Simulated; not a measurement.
# Phonon-limited resistivity of TiZn in the Bh ordering, part 2 of 4

Each step names its level of theory.

So far. Step 4 (Relaxation): The largest force is now zero by symmetry and the largest stress component 0.0023 GPa. Step 5 (Relaxing tightly for phonons): The largest force is now zero by symmetry and the largest stress component 0.0049 GPa, small enough for phonons. The relaxed cell has a = 2.655, c = 4.704 Å (conventional setting).

The structure was built from a prototype and need not be the compound's stable phase.

### 6. Phonons: q 2×2×1, k 8×8×3

Level of this step: DFT LDA, scalar-relativistic, plane waves, PAW.

Couplings are defined for a stable lattice alone, so phonons come first.

The input, input.yaml:

```yaml
crystal:
  lattice:
    - [2.654795624, -2.6879e-06, 0.0]
    - [-1.3273954842, 2.2991217962, 0.0]
    - [0.0, 0.0, 4.7044286123]
  atoms:
    - { symbol: Ti, position: [0.3333333333, 0.6666666667, 0.25] }
    - { symbol: Zn, position: [0.6666666667, 0.3333333333, 0.75] }
kpoints:
  mp_grid: { grid: [8, 8, 3] }
hamiltonian:
  xc: lda
scf:
  occupations: { method: methfessel_paxton, width: 0.2 }
output:
  eigenvalues: true
phonons:
  method: dfpt
  qmesh: [2, 2, 1]
  temperatures: { t_max: 1000, t_step: 50 }
  qpath:
    path:
      - [[0.0, 0.0, 0.0], [0.5, 0.0, 0.0], [0.33333333, 0.33333333, 0.0], [0.0, 0.0, 0.0], [0.0, 0.0, 0.5], [0.5, 0.0, 0.5], [0.33333333, 0.33333333, 0.5], [0.0, 0.0, 0.5]]
      - [[0.5, 0.0, 0.5], [0.5, 0.0, 0.0]]
      - [[0.33333333, 0.33333333, 0.5], [0.33333333, 0.33333333, 0.0]]
    npoints: 10
```

On the command line:

```console
> dft run input.yaml --threads 4 --pin off --max-ram 8192MiB --backend cpu --events-out ev --progress --plain --runs-dir out
```

Numbers of over 12 decimals in the logs are rounded to 6 here.

The log of the run:

```text
[...]
Crystal: 2 atoms, lattice volume = 28.714 Å³
Basis set: ecut = 420 eV, 561 PW (Γ), exchange–correlation on 36×36×64 points (8 copies of the dense FFT grid, shifted against one another)
Bands: 16, of which v1, the nominal top of the filled ones, is band 12 counted from 1 (11 counted from 0)
Symmetry: 12 space group operations
k-points: 20 of 192 (time reversal used)
[...]
SCF iter   1: F=—  HF=-5696.710937 eV  |F-HF|=—  |Δ(HF+E_count)|=         —  Δρ=6.60e-3  dr2=6.92e-3  ethr=1.77e-3  ⟨swp⟩=4.9  Hψ=1534  notcnv=0
[...]
SCF iter   9: F=-5696.709381 eV  HF=-5696.709381 eV  |F-HF|=1.82e-12  |Δ(HF+E_count)|=  2.73e-12  S|Δr|=    0.00e0  Δρ=2.36e-8  dr2=2.34e-13  ethr=1.00e-12  ⟨swp⟩=5.1  Hψ=1249  notcnv=0
SCF 1 converged in 9 iterations: F = -5696.709381 eV  dr2 = 2.34e-13
[...]
phonons: the bands overlap, so this run is a metal and interpolates without the dipole-dipole term. If the crystal is really an insulator or semiconductor, its LO-TO splitting is missing
NSCF: frozen V_eff on 20 k-points
[...]
DFPT response loops at q = (0, 0, 0) (fractional): preconditioner auto → Kerker (q_TF=auto, 2.648 Å⁻¹) (partly filled bands, converged f_vac=0.000); β = 1.00, the filter's whole step (`scf.mixing.beta` (0.50) is not read by the response loops under this deck's `scf.mixing.preconditioner`; to damp them name `kerker` or `kerker_dos`, under which they read `scf.mixing.beta`, and type it under 1.00, their step now; both keys bind the ground state too); Broyden in place of MSR1
[...]
SCF converged after 9 iterations
Stability not checked: this state was not tested for a lower state beside it, because cold or Methfessel-Paxton smearing, or corrected tetrahedra, fill the levels in a way that the test cannot read (fill_not_monotonic; see scf.lower_state_search)
Free energy (F): -5696.709381 eV
[...]
Internal energy: -5696.715364 eV  (E = F + TS)
E sigma→0 (E₀):  -5696.710876 eV
Entropy (-TS):   0.005983 eV (2.992 meV/atom)
Fermi energy:    13.508481 eV
[...]
--- Band table (eV; the first three rows and the last of 20) ---
  k-point 0: bands = [... 8 lower, 6.7595, 6.7595, 11.2253, 12.0376, 14.9062, 14.9062, 17.0558, 17.0558]
  k-point 1: bands = [... 8 lower, 6.7593, 6.7593, 9.0660, 12.6148, 14.9281, 14.9281, 17.0389, 17.0389]
  k-point 2: bands = [... 8 lower, 6.6214, 6.7374, 11.7160, 12.1387, 14.5071, 15.3276, 16.9432, 17.1878]
  k-point 19: bands = [... 8 lower, 6.5267, 12.0303, 12.7059, 13.3514, 14.0740, 14.6291, 16.7959, 17.6888]
--- Phonons (Γ-DFPT): 4 representative perturbations + reference (Σ response iterations 13) ---
  ASR residual: 4.420e-5 → 0.000e0 eV/Å²; symmetrization residual: 8.798e-6 eV/Å²
  ASR residual per site (eV/Å²): 4.42e-5 1.63e-5
  Γ frequencies (cm⁻¹): 0.00 0.00 0.00 132.64 132.64 256.86
--- Phonons (arbitrary-q DFPT): 2 irreducible q on the 2×2×1 mesh ---
  q = [0.0000, 0.0000, 0.0000] (star 1, of the zone-centre solve; hermiticity 2.62e-6, symmetrization 1.20e-7): -0.00 -0.00 0.00 132.64 132.64 256.86
  q = [0.0000, -0.5000, 0.0000] (star 3, 6 solved perturbations in 356 linear systems a pass and spin channel, the states on 68 of 192 k-point pairs; hermiticity 2.02e-6, symmetrization 1.06e-6): 103.26 135.99 160.59 196.74 197.83 235.63
  sum rule: each row above includes the acoustic sum rule's correction from the zone centre's row sums; it moved no ω² by more than (0.50 cm⁻¹)²
  mesh force constants: q→R imaginary residual 9.48e-18; ASR residual 4.420e-5 → 0.000e0 eV/Å²; symmetrization residual 2.665e-15 eV/Å²
  interpolated dispersion: 93 rows × 6 modes
  density of states and harmonic sums: on the 28×28×13 q-mesh, interpolated from the force constants of a 2×2×1 supercell (no non-analytic term)
  largest difference from the sums on the solved wave vectors: F 1.33e-1 eV, S 1.97e-4 and C_V 6.46e-5 eV/K
  zero-point energy: 0.059674 eV/cell   skipped modes (ω ≤ 0): 3   left out of the sums: 4.91e-5 of the cell's modes: C_V's classical limit lies that fraction below 3 k_B per atom; for a crystal, a wire or a layer, F and S can be off by more, and a phonons.interpolated_qmesh denser along its periods is the remedy for the sampling
```

Run time: 7.4 s. Hardware: 4 threads of Arm Neoverse V2, shared host; peak memory 0.45 GiB; 27 s of CPU time.

Numbers from this step:

| Item | Value |
| --- | --- |
| zero point energy | 0.05967 eV/cell |
| share of imaginary modes in the plain interpolation between solved wavevectors | 0 |
| highest frequency, solved or plainly interpolated | 256.9 cm⁻¹ |
| Debye temperature (second moment) | 309 K |

Solved on the 2×2×1 mesh alone; all other wavevectors are interpolated, and an axis with one point has no dispersion of its own. Phonon branches along the path, in cm⁻¹:

```csv
point,branch 1,branch 2,branch 3,branch 4,branch 5,branch 6
Γ,0,0,0,133,133,257
halfway,79,91,117,165,166,248
M,103,136,161,197,198,236
halfway,125,143,169,187,199,232
K,151,153,168,184,197,228
halfway,93,103,132,166,177,246
Γ,0,0,0,133,133,257
halfway,50,50,97,123,123,238
A,86,86,101,101,167,195
halfway,101,134,152,152,160,211
L,115,153,161,190,197,225
halfway,135,152,170,189,190,226
H,151,168,168,184,184,228
halfway,112,144,158,160,161,214
A,86,86,101,101,167,195
jump to L,115,153,161,190,197,225
halfway,109,144,161,194,198,231
M,103,136,161,197,198,236
jump to H,151,168,168,184,184,228
halfway,151,159,168,184,192,228
K,151,153,168,184,197,228
```

The phonon branches as a text plot (rows in cm⁻¹):

```
    252 |****              *****
    241 |    ****       ***     *
    230 |        *******         *         *******       ********
    219 |                              ****       ***
    209 |                             *              **
    198 |       *********         ****    ***          ******  **
    187 |     **  ****   *               *********       *   ****
    177 |    *      * *****             *     ******
    166 |        *** *  * **      ******   *** *  * *************
    155 |   *  **    *     **          **************    *   ****
    145 | **  *    ** ** *  **         *      *  *  **    **
    134 |**  *  ***    ** *   **      *      *    *  **     *
    123 |     **   *    **      **   **     *      *  *
    112 |         *      * *     *  **  ****        *  * ***
    102 |   ** ***        *       *** **             * **   *
     91 |    **           * *      ***                ***
     80 |  *               *    * *
     70 |   *               *
     59 |  *                **   *
     48 | **                 *
     37 | *                  *  *
     27 |*                    *
     16 |*                     *
      5 |                      *
         Γ       M   K         Γ   A       L   H        A|L M|H K
```

Lowest modes at the softest wavevector of the mesh. Modes at q = (0.000, 0.500, 0.000), with each element's share of the kinetic energy:

```csv
mode,frequency (cm⁻¹),Ti %,Zn %
1,103.3,9,91
2,136.0,13,87
3,160.6,99,1
4,196.7,91,9
5,197.8,1,99
6,235.6,87,13
```

Displacements in mode 1 (103.3 cm⁻¹), the largest set to 1, in the home cell:
```
Ti1 0.36 0.00 0.00
Zn2 1.00 0.00 0.00
```

Displacements in mode 2 (136.0 cm⁻¹), the largest set to 1, in the home cell:
```
Ti1 0.00 0.00 0.46
Zn2 0.00 0.00 1.00
```

Among the solved wavevectors the lowest mode, translations apart, is 103 cm⁻¹, so these are real on this k mesh.

### 7. Resistivity: q 2×2×1, k 8×8×3, scattering 12×12×8

The cheapest meshes give a first estimate and the cost of a run.

Edit input.yaml of step 6 so:

```diff
@@ -26 +26,5 @@
     npoints: 10
+  electrical_resistivity:
+    mesh: [12, 12, 8]
+    temperatures: [20.0, 50.0, 77.0, 100.0, 150.0, 200.0, 300.0, 400.0, 600.0, 800.0]
+  electron_occupations: "off"
```

The log of the run:

```text
[...]
Crystal: 2 atoms, lattice volume = 28.714 Å³
Basis set: ecut = 420 eV, 561 PW (Γ), exchange–correlation on 36×36×64 points (8 copies of the dense FFT grid, shifted against one another)
Bands: 16, of which v1, the nominal top of the filled ones, is band 12 counted from 1 (11 counted from 0)
Symmetry: 12 space group operations
k-points: 20 of 192 (time reversal used)
[...]
SCF iter   1: F=—  HF=-5696.710937 eV  |F-HF|=—  |Δ(HF+E_count)|=         —  Δρ=6.60e-3  dr2=6.92e-3  ethr=1.77e-3  ⟨swp⟩=4.9  Hψ=1534  notcnv=0
[...]
SCF iter   9: F=-5696.709381 eV  HF=-5696.709381 eV  |F-HF|=1.82e-12  |Δ(HF+E_count)|=  2.73e-12  S|Δr|=    0.00e0  Δρ=2.36e-8  dr2=2.34e-13  ethr=1.00e-12  ⟨swp⟩=5.1  Hψ=1249  notcnv=0
SCF 1 converged in 9 iterations: F = -5696.709381 eV  dr2 = 2.34e-13
[...]
SCF iter   1: F=—  HF=-5696.710937 eV  |F-HF|=—  |Δ(HF+E_count)|=         —  Δρ=6.60e-3  dr2=6.92e-3  ethr=1.77e-3  ⟨swp⟩=4.9  Hψ=1534  notcnv=0
[...]
SCF iter   9: F=-5696.709381 eV  HF=-5696.709381 eV  |F-HF|=0.00e0  |Δ(HF+E_count)|=  3.64e-12  S|Δr|=    0.00e0  Δρ=2.34e-8  dr2=2.14e-13  ethr=1.00e-12  ⟨swp⟩=2.7  Hψ=612  notcnv=0
SCF 2 converged in 9 iterations: F = -5696.709381 eV  dr2 = 2.14e-13
[...]
SCF converged after 9 iterations
[...]
Free energy (F): -5696.709381 eV
[...]
Internal energy: -5696.715364 eV  (E = F + TS)
E sigma→0 (E₀):  -5696.710876 eV
Entropy (-TS):   0.005983 eV (2.992 meV/atom)
Fermi energy:    13.508481 eV
[...]
--- Band table (eV; the first three rows and the last of 20) ---
  k-point 0: bands = [... 8 lower, 6.7595, 6.7595, 11.2253, 12.0376, 14.9062, 14.9062, 17.0558, 17.0558]
  k-point 1: bands = [... 8 lower, 6.7593, 6.7593, 9.0660, 12.6148, 14.9281, 14.9281, 17.0389, 17.0389]
  k-point 2: bands = [... 8 lower, 6.6214, 6.7374, 11.7160, 12.1387, 14.5071, 15.3276, 16.9432, 17.1878]
  k-point 19: bands = [... 8 lower, 6.5267, 12.0303, 12.7059, 13.3514, 14.0740, 14.6291, 16.7959, 17.6888]
[...]
ASR residual: 9.048e-6 → 0.000e0 eV/Å²; symmetrization residual: 2.641e-7 eV/Å²
  ASR residual per site (eV/Å²): 9.05e-6 8.93e-6
  Γ frequencies (cm⁻¹): 0.00 0.00 0.00 132.64 132.64 256.86
--- Phonons (arbitrary-q DFPT): 2 irreducible q on the 2×2×1 mesh ---
[...]
interpolated dispersion: 93 rows × 6 modes
[...]
--- Electrical resistivity: potentials and phonons of a 2×2×1 supercell ---
  scattering by harmonic phonons alone, with no dipole-dipole term; scattering by other electrons, impurities, surfaces and spin disorder is left out, and so is spin–orbit coupling
  the resistivity is that of a variational response, whose dependence on the energy is improved iteratively
  at the Fermi level of each mesh (of a tensor a third of its trace):
           mesh   spin    states/(eV spin)  plasma energy (eV)         λ      λ_tr    ħω_log (meV)
        12×12×8                     0.4223              4.1105    0.4683    0.4265          18.736
          6×6×4                     0.5975              4.7302    0.7822    0.6749          19.556
  resistivity on the deck's mesh, µΩ·cm:
     T (K)       trace/3  mesh converged            xx            yy            zz    lowest order   relaxation time
     20.00     2.5187e-2              no     2.3056e-2     2.3056e-2     2.9450e-2       5.9576e-2         2.8263e-2
     50.00      1.1238e0              no     9.8879e-1     9.8879e-1      1.3939e0        1.5203e0          1.1303e0
     77.00      3.7963e0              no      3.2521e0      3.2521e0      4.8846e0        4.4096e0          3.7865e0
    100.00      6.6207e0              no      5.6202e0      5.6202e0      8.6218e0        7.2430e0          6.5902e0
    150.00      1.2881e1              no      1.0831e1      1.0831e1      1.6981e1        1.3506e1          1.2806e1
    200.00      1.8857e1              no      1.5760e1      1.5760e1      2.5052e1        1.9687e1          1.8743e1
    300.00      3.0200e1              no      2.4963e1      2.4963e1      4.0673e1        3.2141e1          3.0022e1
    400.00      4.1174e1              no      3.3700e1      3.3700e1      5.6121e1        4.5232e1          4.0949e1
    600.00      6.3095e1              no      5.0867e1      5.0867e1      8.7551e1        7.4148e1          6.2824e1
    800.00      8.5937e1              no      6.8629e1      6.8629e1      1.2055e2        1.0643e2          8.5662e1
  mean free path at 20 K (of a tensor a third of its trace): 11505 nm by what each carries, 6031 by the Fermi surface alone
  Hall coefficient in a weak field at 20 K (a third of the trace): -1.456e-9 m³/C (how far it moves between the two finest meshes is not known); by each state's relaxation time: -1.350e-9 m³/C; by a constant relaxation time: -2.906e-11 m³/C
[...]
the resistivity times a path that all electrons share, by the Fermi surface of the deck's mesh alone (a third of the trace): 1.527e-15 Ω·m²
  not converged in the mesh (λ; λ_tr; the resistivity at 20 K by 54.64 %; the resistivity at 50 K by 7.71 %; the resistivity at 77 K by 3.80 %; the resistivity at 100 K by 8.17 %; the resistivity at 150 K by 12.20 %; the resistivity at 200 K by 14.23 %; the resistivity at 300 K by 17.33 %; the resistivity at 400 K by 19.82 %; the resistivity at 600 K by 22.85 %; the resistivity at 800 K by 24.28 %): between neighbour [...]
  vibrations of 4 cells: unjudged by the run; compare a larger repeat
  the changes of the potential over all sites missed a rigid shift's by 0.00 % (the site terms' by 0.01 %)
  between the force constants' wavevectors the phonons are obtained by Fourier interpolation alone: phonons.electron_occupations is off
```

Run time: 33 s. Hardware: 4 threads; peak memory 0.54 GiB; 2 min of CPU time.

Numbers from this step:

- resistivity at 300 K: 30.2 μΩ cm, mean of the axes
- coupling constant λ: 0.4683
- density of states at the Fermi level: 0.4223 states/eV a spin and cell
- log mean phonon energy ħω_log: 18.74 meV
- transport coupling constant λ_tr: 0.4404, 0.4404, 0.3987 (xx, yy, zz)
- Drude plasma energy: 4.429, 4.429, 3.384 eV (xx, yy, zz)
- resistivity times mean free path: 13.5, 13.5, 18.8 × 10⁻¹⁶ Ω m² (xx, yy, zz)
- second-moment phonon energy ħω₂: 20.13 meV, from the broadened α²F curve
- coupling λ by branch: 0.0502, 0.0585, 0.176, 0.0776, 0.0639, 0.0416 (branches by rank of frequency)

Resistivity, by row:

```csv
T (K),ρ_xx (μΩ cm),ρ_yy,ρ_zz,"ρ by Ziman's lowest order, mean","ρ by relaxation times, mean",within 2 % of the coarser mesh
20,0.02306,0.02306,0.02945,0.05958,0.02826,no
50,0.9888,0.9888,1.394,1.52,1.13,no
77,3.252,3.252,4.885,4.41,3.786,no
100,5.62,5.62,8.622,7.243,6.59,no
150,10.83,10.83,16.98,13.51,12.81,no
200,15.76,15.76,25.05,19.69,18.74,no
300,24.96,24.96,40.67,32.14,30.02,no
400,33.7,33.7,56.12,45.23,40.95,no
600,50.87,50.87,87.55,74.15,62.82,no
800,68.63,68.63,120.6,106.4,85.66,no
```

By its own test the run is not converged in the mesh. λ = 0.468 and 30.2 μΩ cm at 300 K. The run's own test puts 17 % between its two finest meshes on the component of the resistivity at 300 K that moves most, so it is not converged. By the run's own test λ moves by 67 % between its two finest scattering meshes.

### 8. Electron–phonon run: q 3×3×2, k 9×9×6, scattering 18×18×8

The next rung changes the q mesh, which sets the reach of the force constants and couplings; the k mesh of the density and its response; the scattering mesh, which samples the Fermi surface; the phonon self-energy between the q points, now taken in.

Edit input.yaml of step 7 so:

```diff
@@ -9,3 +9,3 @@
 kpoints:
-  mp_grid: { grid: [8, 8, 3] }
+  mp_grid: { grid: [9, 9, 6] }
 hamiltonian:
@@ -18,3 +18,3 @@
   method: dfpt
-  qmesh: [2, 2, 1]
+  qmesh: [3, 3, 2]
   temperatures: { t_max: 1000, t_step: 50 }
@@ -27,4 +27,3 @@
   electrical_resistivity:
-    mesh: [12, 12, 8]
+    mesh: [18, 18, 8]
     temperatures: [20.0, 50.0, 77.0, 100.0, 150.0, 200.0, 300.0, 400.0, 600.0, 800.0]
-  electron_occupations: "off"
```

The log of the run:

```text
[...]
600.00      5.6503e1              no      4.2214e1      4.2214e1      8.5079e1        6.2551e1          5.6237e1
    800.00      7.7681e1              no      5.7861e1      5.7861e1      1.1732e2        8.9538e1          7.7398e1
[...]
vibrations of 18 cells: unjudged by the run; compare a larger repeat
[...]
at the force constants' own smearing the fine mesh and the k-points of their solves give squared frequencies that differ by 24.7 % of the larger at the most, at (0.3333, 0.3333, 0)
[key lines of the parts left out:]
SCF converged after 9 iterations
Free energy (F): -5696.687380 eV
Fermi energy:    13.667473 eV
```

The job ended after 3.2 min (4 threads; peak memory 2.3 GiB).

Numbers from this step:

| Quantity | Value |
| --- | --- |
| zero point energy | 0.06277 eV/cell |
| highest frequency, solved or plainly interpolated | 278.4 cm⁻¹ |
| Debye temperature (second moment) | 332 K |
| resistivity at 300 K | 26.28 μΩ cm, mean of the axes |
| coupling constant λ | 0.3799 |
| density of states at the Fermi level | 0.3946 states/eV a spin and cell |
| log mean phonon energy ħω_log | 17.08 meV |
| transport coupling constant λ_tr | 0.4014, 0.4014, 0.3287 (xx, yy, zz) |
| Drude plasma energy | 4.844, 4.844, 3.148 eV (xx, yy, zz) |
| resistivity times mean free path | 12.08, 12.08, 22.71 × 10⁻¹⁶ Ω m² (xx, yy, zz) |
| second-moment phonon energy ħω₂ | 20.66 meV, from the broadened α²F curve |
| coupling λ by branch | 0.0937, 0.0523, 0.053, 0.0697, 0.075, 0.0361 (branches by rank of frequency) |

By its own test the run is not converged in the mesh. λ = 0.380 and 26.3 μΩ cm at 300 K, against 0.468 and 30.2 in the run with q 2×2×1, k 8×8×3, scattering 12×12×8 (-18.9 % and -13.0 %). By the run's own test λ moves by 11 % between its two finest scattering meshes.

### 9. Electron–phonon run, another input

The smearing is taken out of the input.

input.yaml, the sections that differ from step 8:

```yaml
kpoints:
  mp_grid: { grid: [8, 8, 3] }
scf:
  occupations: { method: fixed }
  max_iter: 80
phonons:
  method: dfpt
  qmesh: [2, 2, 1]
  temperatures: { t_max: 1000, t_step: 50 }
  qpath:
    path:
      - [[0.0, 0.0, 0.0], [0.5, 0.0, 0.0], [0.33333333, 0.33333333, 0.0], [0.0, 0.0, 0.0], [0.0, 0.0, 0.5], [0.5, 0.0, 0.5], [0.33333333, 0.33333333, 0.5], [0.0, 0.0, 0.5]]
      - [[0.5, 0.0, 0.5], [0.5, 0.0, 0.0]]
      - [[0.33333333, 0.33333333, 0.5], [0.33333333, 0.33333333, 0.0]]
    npoints: 10
  electrical_resistivity:
    mesh: [12, 12, 8]
    temperatures: [20.0, 50.0, 77.0, 100.0, 150.0, 200.0, 300.0, 400.0, 600.0, 800.0]
  electron_occupations: "off"
# crystal, hamiltonian, output: as in step 8
```

The log of the run:

```text
Error: phonons.electrical_resistivity with scf.occupations: <method: fixed | width below 1e-15 eV> — under fixed occupations no state is partly filled, and the resistivity is of the states about the Fermi level of a metal; use a smeared scf.occupations method, or remove phonons.electrical_resistivity
```

The job ended after 0.02 s (4 threads; peak memory 0.032 GiB).

The program refused the input before any cycle.

The program's message: “Error: phonons.electrical_resistivity with scf.occupations: <method: fixed | width below 1e-15 eV> — under fixed occupations no state is partly filled, and the resistivity is of the states about the F …”

The change that led to it: smear = ["fixed", 0].

The input has fixed occupations in a metal; the first mend is to put the smearing back.

(Continued in part 3 of 4.)

[Logs are printed without paths, hosts, clocks, repeated set-up lines and the standing remarks that a program may print on its own settings, such as how far it seeks lower states.]

[Hosts, paths, dates, database ids (printed as entryN), source tags and the programs' standing remarks are cut or masked in the printed files.]
